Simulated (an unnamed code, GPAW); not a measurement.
# Optical response of NaTaS3 (model structure)

Aim: the dielectric function of NaTaS3 (model structure), and the optical constants that follow from it. The structure is a model built here, which may or may not match a known phase. It was built so: All K replaced by Na and O replaced by S in the Pm-3m structure of KTaO3. The cell is first relaxed with the unnamed code.

Main program and level: GPAW 26.7.0; DFT, PBE, plane-wave PAW (GPAW data sets), scalar-relativistic, RPA, optical limit.

**1. The structure**

The structure is cubic, space group Pm-3m (No. 221). Conventional cell: a = 4.491 Å, b = 4.491 Å, c = 4.491 Å, α = 90.00°, β = 90.00°, γ = 90.00°. Nearest to Ta lie 6 S at 2.25 Å. Nearest to S lie 2 Ta at 2.25 Å and 4 Na at 3.18 Å. Nearest to Na lie 12 S at 3.18 Å. All K replaced by Na and O replaced by S in the Pm-3m structure of KTaO3. Farther neighbours and most contacts between anions are not listed.

**2. Relaxation**

Spectra hang on bond lengths, so the cell is first brought to its minimum.

This step: DFT, PBE, plane-wave PAW, default files, scalar-relativistic, relaxation (unnamed code).

input.yaml

```yaml
crystal:
  lattice:
    - [4.49120298, 0.0, 0.0]
    - [0.0, 4.49120298, 0.0]
    - [0.0, 0.0, 4.49120298]
  atoms:
    - { symbol: Ta, position: [0.0, 0.0, 0.0] }
    - { symbol: S, position: [0.0, 0.0, 0.5] }
    - { symbol: S, position: [0.0, 0.5, 0.0] }
    - { symbol: S, position: [0.5, 0.0, 0.0] }
    - { symbol: Na, position: [0.5, 0.5, 0.5] }
kpoints:
  mp_grid: { grid: [5, 5, 5] }
scf:
  occupations: { method: fermi_dirac, width: 0.05 }
hamiltonian:
  xc: pbe
output:
  forces: true
  stress: true
relax:
  f_tol: 0.02
  max_steps: 50
  cell: {}
```

The run is started by

```sh
> dft run input.yaml --threads 1 --pin off --max-ram 4096MiB --backend cpu --events-out ev --progress --plain --runs-dir out
```

Numbers of over 12 decimals in the logs are rounded to 6 here.

Output:

```text
Engine: dft, x86_64-unknown-linux-gnu
Pseudopotentials: kind: paw
Pseudopotential: Ta, paw, valence charge 13, recommended cutoff 420 eV (normal), Ta.paw
Pseudopotential: S, paw, valence charge 6, recommended cutoff 420 eV (normal), S.paw
Pseudopotential: Na, paw, valence charge 9, recommended cutoff 420 eV (normal), Na.paw
Functional definition: PBE
  parameter kappa = 0.804
  parameter beta = 0.066725
  exchange = pbe_x(kappa = kappa, mu = beta*pi^2/3)
  correlation = pbe_c(beta = beta)
Crystal: 5 atoms, lattice volume = 90.592 Å³
Basis set: ecut = 420 eV, 1791 PW (Γ), exchange–correlation on 64×64×64 points (8 copies of the dense FFT grid, shifted against one another)
Bands: 25, of which v1, the nominal top of the filled ones, is band 20 counted from 1 (19 counted from 0)
Symmetry: 48 space group operations
Space group: Pm-3m (ITA 221), of the structure as read, at distance tolerance 4.5e-5 Å
k-points: 10 of 125
Non-local potential: Ta, projectors of the file, l = 0: 3, l = 1: 2, l = 2: 2, l = 3: 1
Non-local potential: S, projectors of the file, l = 0: 2, l = 1: 2, l = 2: 2
Non-local potential: Na, projectors of the file, l = 0: 3, l = 1: 2, l = 2: 1
PAW form: soft (Blöchl's): semilocal exchange-correlation on the pseudo side does not see the compensation charge
PAW one-centre angular grid: Ta, 590 points (default); XC on 64 Gauss nodes
PAW one-centre angular grid: S, 110 points (default); XC on 64 Gauss nodes
PAW one-centre angular grid: Na, 110 points (default); XC on 64 Gauss nodes
Initial density: superposition of atomic densities (neutral atoms: chi_scale 0, normalization atom), corrected by the library's trained network
Initial wavefunctions: pseudopotential atomic-orbital guess
Functional: x = pbe(κ = 0.804, μ = 0.219515), c = pbe(β = 0.066725)
SCF iter   1: F=—  HF=-14127.506786 eV  |F-HF|=—  |Δ(HF+E_count)|=         —  Δρ=2.62e-3  dr2=7.84e-3  ethr=1.77e-3  ⟨swp⟩=6.4  Hψ=1254  notcnv=0
preconditioner: auto → Kerker (q_TF=auto, 2.381 Å⁻¹)  [metal: Δε(μ)=0.092 eV  Ē_g=8.923 eV  σ=0.050 eV  W_gap=0.42  n_scr=18 (ndim 8)  ℏωp=19.1 eV  f_vac=0.000  D(μ)=3.03/eV (n_scr^D=26)]
SCF iter   2: F=—  HF=-14127.502823 eV  |F-HF|=—  |Δ(HF+E_count)|=   3.96e-3  Δρ=1.40e-3  dr2=2.61e-3  ethr=1.96e-5  ⟨swp⟩=1.7  Hψ=403  notcnv=0
SCF iter   3: F=—  HF=-14127.502902 eV  |F-HF|=—  |Δ(HF+E_count)|=   7.83e-5  Δρ=3.22e-4  dr2=2.10e-4  ethr=6.52e-6  ⟨swp⟩=2.1  Hψ=339  notcnv=0
SCF iter   4: F=—  HF=-14127.502919 eV  |F-HF|=—  |Δ(HF+E_count)|=   1.73e-5  Δρ=1.57e-4  dr2=7.06e-5  ethr=5.25e-7  ⟨swp⟩=2.0  Hψ=343  notcnv=0
SCF iter   5: F=—  HF=-14127.503369 eV  |F-HF|=—  |Δ(HF+E_count)|=   4.50e-4  Δρ=5.98e-5  dr2=6.46e-6  ethr=1.76e-7  ⟨swp⟩=2.0  Hψ=342  notcnv=0
SCF iter   6: F=—  HF=-14127.503368 eV  |F-HF|=—  |Δ(HF+E_count)|=   1.67e-6  Δρ=1.99e-5  dr2=5.10e-7  ethr=1.61e-8  ⟨swp⟩=2.0  Hψ=378  notcnv=0
SCF iter   7: F=-14127.503368 eV  HF=-14127.503368 eV  |F-HF|=1.83e-8  |Δ(HF+E_count)|=   3.92e-8  Δρ=6.16e-6  dr2=4.42e-8  ethr=2.50e-10  ⟨swp⟩=4.9  Hψ=871  notcnv=0
SCF 1 converged in 7 iterations: F = -14127.503368 eV  dr2 = 4.42e-8
  greatest PAW one-centre occupation: 1.000 electrons in one spin orbital (limit 2), on the Ta atom at site 0 (counted from 0), in its partial waves of l = 0
relax step   1: F+E_penalty+E_count = -14127.50336760 eV  Δ(F+E_penalty+E_count) = +0.000e0 eV  max|allowed force component| = 2.250e-29 eV/Å  Δτ_max = 0.0000 Å  P = +29.115 GPa  Ω = 90.592 Å³  (7 SCF iters, dr2 threshold 1.00e-7 eV, accepted)
Crystal: 5 atoms, lattice volume = 104.497 Å³
Basis set: ecut = 420 eV, 2007 PW (Γ), exchange–correlation on 64×64×64 points (8 copies of the dense FFT grid, shifted against one another)
Initial density: handed on by an earlier stage of this run
Initial wavefunctions: those handed on with the density
iter 1 solved again at ethr=1.05e-3 eV; its pass at ethr=3.10e-3 eV (dr2=4.19e-1 eV) is discarded
SCF iter   1: F=—  HF=-14129.092909 eV  |F-HF|=—  |Δ(HF+E_count)|=         —  Δρ=1.24e-2  dr2=4.13e-1  ethr=1.05e-3  ⟨swp⟩=1.0  Hψ=1418  notcnv=0
preconditioner: auto → LDOS  [metal: Δε(μ)=0.073 eV  Ē_g=8.355 eV  σ=0.050 eV  W_gap=0.34  n_scr=26 (ndim 8)  ℏωp=17.8 eV  f_vac=0.040  D(μ)=3.27/eV (n_scr^D=26)  β→1.0]
SCF iter   2: F=—  HF=-14129.142300 eV  |F-HF|=—  |Δ(HF+E_count)|=   4.94e-2  Δρ=1.68e-2  dr2=7.17e-1  ethr=1.03e-3  ⟨swp⟩=3.3  Hψ=614  notcnv=0
SCF iter   3: F=—  HF=-14128.984189 eV  |F-HF|=—  |Δ(HF+E_count)|=   1.58e-1  Δρ=1.51e-3  dr2=2.12e-3  ethr=1.03e-3  ⟨swp⟩=3.0  Hψ=519  notcnv=0  defer=2
SCF iter   4: F=—  HF=-14128.984733 eV  |F-HF|=—  |Δ(HF+E_count)|=   5.44e-4  Δρ=4.70e-4  dr2=1.98e-4  ethr=5.30e-6  ⟨swp⟩=2.2  Hψ=426  notcnv=0  defer=3
SCF iter   5: F=—  HF=-14128.985258 eV  |F-HF|=—  |Δ(HF+E_count)|=   5.25e-4  Δρ=1.33e-4  dr2=1.02e-5  ethr=4.96e-7  ⟨swp⟩=2.0  Hψ=437  notcnv=0  defer=3
SCF iter   6: F=-14128.985265 eV  HF=-14128.985264 eV  |F-HF|=9.78e-7  |Δ(HF+E_count)|=   5.93e-6  Δρ=2.49e-5  dr2=1.99e-7  ethr=1.25e-9  ⟨swp⟩=3.2  Hψ=1044  notcnv=0
SCF 2 converged in 6 iterations: F = -14128.985265 eV  dr2 = 1.99e-7
  greatest PAW one-centre occupation: 0.999 electrons in one spin orbital (limit 2), on the Na atom at site 4 (counted from 0), in its partial waves of l = 0
relax step   2: F+E_penalty+E_count = -14128.98526507 eV  Δ(F+E_penalty+E_count) = -1.482e0 eV  max|allowed force component| = 7.910e-29 eV/Å  Δτ_max = 0.0000 Å  P = +7.441 GPa  Ω = 104.497 Å³  energy of the carried Pulay correction = -1.904e-3 eV  (6 SCF iters, dr2 threshold 5.00e-7 eV, accepted)
Crystal: 5 atoms, lattice volume = 110.299 Å³
Basis set: ecut = 420 eV, 2109 PW (Γ), exchange–correlation on 64×64×64 points (8 copies of the dense FFT grid, shifted against one another)
iter 1 solved again at ethr=1.11e-4 eV; its pass at ethr=3.10e-3 eV (dr2=4.46e-2 eV) is discarded
SCF iter   1: F=—  HF=-14129.159042 eV  |F-HF|=—  |Δ(HF+E_count)|=         —  Δρ=4.06e-3  dr2=4.41e-2  ethr=1.11e-4  ⟨swp⟩=1.0  Hψ=1390  notcnv=0
preconditioner: auto → LDOS  [metal: Δε(μ)=0.066 eV  Ē_g=7.992 eV  σ=0.050 eV  W_gap=0.31  n_scr=26 (ndim 8)  ℏωp=17.3 eV  f_vac=0.030  D(μ)=3.26/eV (n_scr^D=26)  β→1.0]
SCF iter   2: F=—  HF=-14129.196049 eV  |F-HF|=—  |Δ(HF+E_count)|=   3.70e-2  Δρ=9.08e-3  dr2=2.30e-1  ethr=1.10e-4  ⟨swp⟩=3.2  Hψ=616  notcnv=0  recentre
SCF iter   3: F=—  HF=-14129.148794 eV  |F-HF|=—  |Δ(HF+E_count)|=   4.73e-2  Δρ=1.27e-3  dr2=4.66e-3  ethr=1.10e-4  ⟨swp⟩=3.0  Hψ=572  notcnv=0  defer=3
SCF iter   4: F=—  HF=-14129.147735 eV  |F-HF|=—  |Δ(HF+E_count)|=   1.06e-3  Δρ=1.94e-4  dr2=2.89e-5  ethr=1.16e-5  ⟨swp⟩=2.1  Hψ=365  notcnv=0  defer=3
SCF iter   5: F=—  HF=-14129.147944 eV  |F-HF|=—  |Δ(HF+E_count)|=   2.09e-4  Δρ=6.89e-5  dr2=4.92e-6  ethr=7.22e-8  ⟨swp⟩=2.0  Hψ=402  notcnv=0  defer=3
SCF iter   6: F=-14129.147946 eV  HF=-14129.147946 eV  |F-HF|=1.12e-7  |Δ(HF+E_count)|=   1.96e-6  Δρ=1.55e-5  dr2=3.03e-7  ethr=1.25e-9  ⟨swp⟩=3.0  Hψ=983  notcnv=0
SCF 3 converged in 6 iterations: F = -14129.147946 eV  dr2 = 3.03e-7
relax step   3: F+E_penalty+E_count = -14129.14794626 eV  Δ(F+E_penalty+E_count) = -1.627e-1 eV  max|allowed force component| = 5.272e-30 eV/Å  Δτ_max = 0.0000 Å  P = +1.835 GPa  Ω = 110.299 Å³  energy of the carried Pulay correction = -2.621e-3 eV  (6 SCF iters, dr2 threshold 5.00e-7 eV, accepted)
[...]
relax step   4: F+E_penalty+E_count = -14129.16010667 eV  Δ(F+E_penalty+E_count) = -1.216e-2 eV  max|allowed force component| = 8.309e-30 eV/Å  Δτ_max = 0.0000 Å  P = -0.331 GPa  Ω = 113.042 Å³  energy of the carried Pulay correction = -2.946e-3 eV  (6 SCF iters, dr2 threshold 5.00e-7 eV, accepted)
[...]
relax step   5: F+E_penalty+E_count = -14129.16061451 eV  Δ(F+E_penalty+E_count) = -5.078e-4 eV  max|allowed force component| = 1.146e-29 eV/Å  Δτ_max = 0.0000 Å  P = -0.011 GPa  Ω = 112.614 Å³  energy of the carried Pulay correction = -2.896e-3 eV  (4 SCF iters, dr2 threshold 2.74e-7 eV, accepted)
[...]
relax step   6: F+E_penalty+E_count = -14129.16682302 eV  Δ(F+E_penalty+E_count) = -6.209e-3 eV  max|allowed force component| = 2.318e-29 eV/Å  Δτ_max = 0.0000 Å  P = +0.056 GPa  Ω = 112.614 Å³  stress off target by 5.59e-2 GPa  SCF on the basis re-selected at this cell (its energy is not comparable with the rows above)  (7 SCF iters)
[...]
relax step   7: F+E_penalty+E_count = -14129.16682908 eV  Δ(F+E_penalty+E_count) = -6.052e-6 eV  max|allowed force component| = 1.293e-29 eV/Å  Δτ_max = 0.0000 Å  P = +0.000 GPa  Ω = 112.689 Å³  energy of the carried Pulay correction = -6.971e-6 eV  (4 SCF iters, dr2 threshold 7.81e-9 eV, accepted)
iter 1 solved again at ethr=2.30e-8 eV; its pass at ethr=3.10e-3 eV (dr2=9.18e-6 eV) is discarded
SCF iter   1: F=—  HF=-14129.166659 eV  |F-HF|=—  |Δ(HF+E_count)|=         —  Δρ=2.87e-6  dr2=5.33e-9  ethr=2.30e-8  ⟨swp⟩=3.4  Hψ=1946  notcnv=0
preconditioner: auto → LDOS  [metal: Δε(μ)=0.064 eV  Ē_g=7.836 eV  σ=0.050 eV  W_gap=0.30  n_scr=26 (ndim 8)  ℏωp=17.1 eV  f_vac=0.028  D(μ)=3.28/eV (n_scr^D=26)  β→1.0]
SCF iter   2: F=—  HF=-14129.166829 eV  |F-HF|=—  |Δ(HF+E_count)|=   1.70e-4  Δρ=4.24e-6  dr2=3.04e-8  ethr=1.33e-11  ⟨swp⟩=3.0  Hψ=543  notcnv=0
SCF iter   3: F=—  HF=-14129.166829 eV  |F-HF|=—  |Δ(HF+E_count)|=   6.27e-9  Δρ=1.53e-6  dr2=2.97e-9  ethr=1.33e-11  ⟨swp⟩=2.6  Hψ=452  notcnv=0
SCF iter   4: F=—  HF=-14129.166829 eV  |F-HF|=—  |Δ(HF+E_count)|=  4.53e-10  Δρ=8.48e-7  dr2=7.91e-10  ethr=7.43e-12  ⟨swp⟩=2.0  Hψ=384  notcnv=0
SCF iter   5: F=—  HF=-14129.166829 eV  |F-HF|=—  |Δ(HF+E_count)|=  7.09e-11  Δρ=7.55e-7  dr2=4.65e-10  ethr=1.98e-12  ⟨swp⟩=2.0  Hψ=375  notcnv=0
SCF iter   6: F=—  HF=-14129.166829 eV  |F-HF|=—  |Δ(HF+E_count)|=  1.27e-11  Δρ=4.71e-7  dr2=1.82e-10  ethr=1.16e-12  ⟨swp⟩=1.0  Hψ=250  notcnv=0
SCF iter   7: F=-14129.166829 eV  HF=-14129.166829 eV  |F-HF|=3.64e-12  |Δ(HF+E_count)|=  1.82e-11  Δρ=1.66e-7  dr2=2.32e-11  ethr=1.00e-12  ⟨swp⟩=3.8  Hψ=894  notcnv=0
SCF 8 converged in 7 iterations: F = -14129.166829 eV  dr2 = 2.32e-11
relax step   8: F+E_penalty+E_count = -14129.16682908 eV  Δ(F+E_penalty+E_count) = -1.124e-9 eV  max|allowed force component| = 1.198e-29 eV/Å  Δτ_max = 0.0000 Å  P = +0.000 GPa  Ω = 112.689 Å³  stress off target by 1.93e-4 GPa  SCF on the basis re-selected at this cell (its energy is not comparable with the rows above)  (7 SCF iters)
basis re-selected at this cell: Δ(F+E_penalty+E_count) = -1.124e-9 eV, ΔP = -0.000 GPa vs the last step (what re-selecting the basis moved, of the pressure what is left beyond the Pulay correction that the steps carried, after the strain that the cell walked since its last selection, with what the two solves' SCF thresholds leave and, on support functions, any second-order correction that the steps lacked; it is no m [...]
SCF converged after 7 iterations
Free energy (F): -14129.166829 eV
Harris-Foulkes:  -14129.166829 eV  (|F-HF|=3.64e-12)
Internal energy: -14129.141814 eV  (E = F + TS)
E sigma→0 (E₀):  -14129.154321 eV
Entropy (-TS):   -0.025015 eV (-5.003 meV/atom)
Fermi energy:    6.215150 eV
--- Per-component energies (eV) ---
  E_band       = -473.360765
  E_kinetic    = 805.978264
  E_local      = -2810.821607  (includes V_loc(G=0)·N_el)
  E_nonlocal   = 213.527573
  E_hartree    = 1000.739853
  E_xc         = -548.573800
  E_vxc        = -516.089097  (∫ρ·V_xc dr)
  E_paw        = -10460.384687  (= ΣΔE_a)
  E_vpaw       = -167.435785  (= ΣTr[D̂ρ^β])
  E_aug_tail   = 0.000135  (compensation charges beyond the density's cutoff)
  E_ewald      = -2329.607544
  E_smearing   = -0.025015  (= −TS)
  E_closure    = 0.000000  (closes the sum)
  Σ components = -14129.166829   (vs F -14129.166829, Δ=0.00e0)
--- Forces (eV/Å), atoms counted from 1 ---
  atom   1  Ta    -0.00000000     0.00000000    -0.00000000
  atom   2  S      0.00000000     0.00000000     0.00000000
  atom   3  S      0.00000000    -0.00000000    -0.00000000
  atom   4  S      0.00000000     0.00000000     0.00000000
  atom   5  Na    -0.00000000     0.00000000    -0.00000000
  max |Σ_I F_I| component: 1.37e-29 eV/Å
--- Stress (GPa, compression-positive) ---
        0.000193      -0.000000       0.000000
       -0.000000       0.000193       0.000000
        0.000000       0.000000       0.000193
  P = ⅓ Tr σ = 0.0002 GPa (0.002 kbar)
--- Relaxed structure (6 steps of the walk, 6 accepted, 2 SCFs on fresh bases) ---
  F+E_penalty+E_count = -14129.16682908 eV   max|allowed force component| = 1.198e-29 eV/Å   (the final SCF, on the basis selected at the relaxed cell)
  cell:  # Å, volume = 112.6887 Å³
    - [4.830144, 0, 0]
    - [0, 4.830144, 0]
    - [0, 0, 4.830144]
  atoms:
    - { symbol: Ta, position: [0, 0, 0] }
    - { symbol: S, position: [0, 0, 0.5] }
    - { symbol: S, position: [0, 0.5, 0] }
    - { symbol: S, position: [0.5, 0, 0] }
    - { symbol: Na, position: [0.5, 0.5, 0.5] }
```

Elapsed: 12 s, on 1 thread of Intel Xeon 6975P-C (Granite Rapids), shared host; peak memory 0.43 GiB.

Relaxation path:

| step | energy less that of the first step (eV) | largest force component (eV/Å) | pressure (GPa) | volume (Å³) |
| --- | --- | --- | --- | --- |
| 1 | 0.0000 | 0.0000 | 29.12 | 90.59 |
| 2 | -1.4819 | 0.0000 | 7.44 | 104.50 |
| 3 | -1.6446 | 0.0000 | 1.83 | 110.30 |
| 4 | -1.6567 | 0.0000 | -0.33 | 113.04 |
| 5 | -1.6572 | 0.0000 | -0.01 | 112.61 |
| 6* | -1.6635 | 0.0000 | 0.06 | 112.61 |
| 7 | -1.6635 | 0.0000 | 0.00 | 112.69 |
| 8* | -1.6635 | 0.0000 | 0.00 | 112.69 |

Relaxation steps marked * repeat the geometry before them on a plane-wave basis chosen anew for their cell, so energy and pressure can jump there.

The run keeps the 48 symmetry operations that it works with, so distortions that break them were not tested.

| conventional cell, symmetrised | before | after | change |
| --- | --- | --- | --- |
| a (Å) | 4.491 | 4.830 | +7.5 % |
| b (Å) | 4.491 | 4.830 | +7.5 % |
| c (Å) | 4.491 | 4.830 | +7.5 % |
| volume (Å³/atom) | 18.12 | 22.54 | +24.4 % |

Final coordinates:

```xyz
5
Lattice="4.8301 0.0000 0.0000 0.0000 4.8301 0.0000 0.0000 0.0000 4.8301" Properties=species:S:1:pos:R:3 pbc="T T T"
Ta    0.0000    0.0000    0.0000
S     0.0000    0.0000    2.4151
S     0.0000    2.4151    0.0000
S     2.4151    0.0000    0.0000
Na    2.4151    2.4151    2.4151
```

The relaxation ends with a pressure of 0.00 GPa.

(Part 1 of 3 ends here.)

[Machine, clock and banner lines and Python warnings are left out of the logs.]

[Logs are printed without paths, hosts, clocks, repeated set-up lines and the standing remarks that a program may print on its own settings, such as how far it seeks lower states.]

[Hosts, paths, dates, database ids (printed as entryN), source tags and the programs' standing remarks are cut or masked in the printed files.]
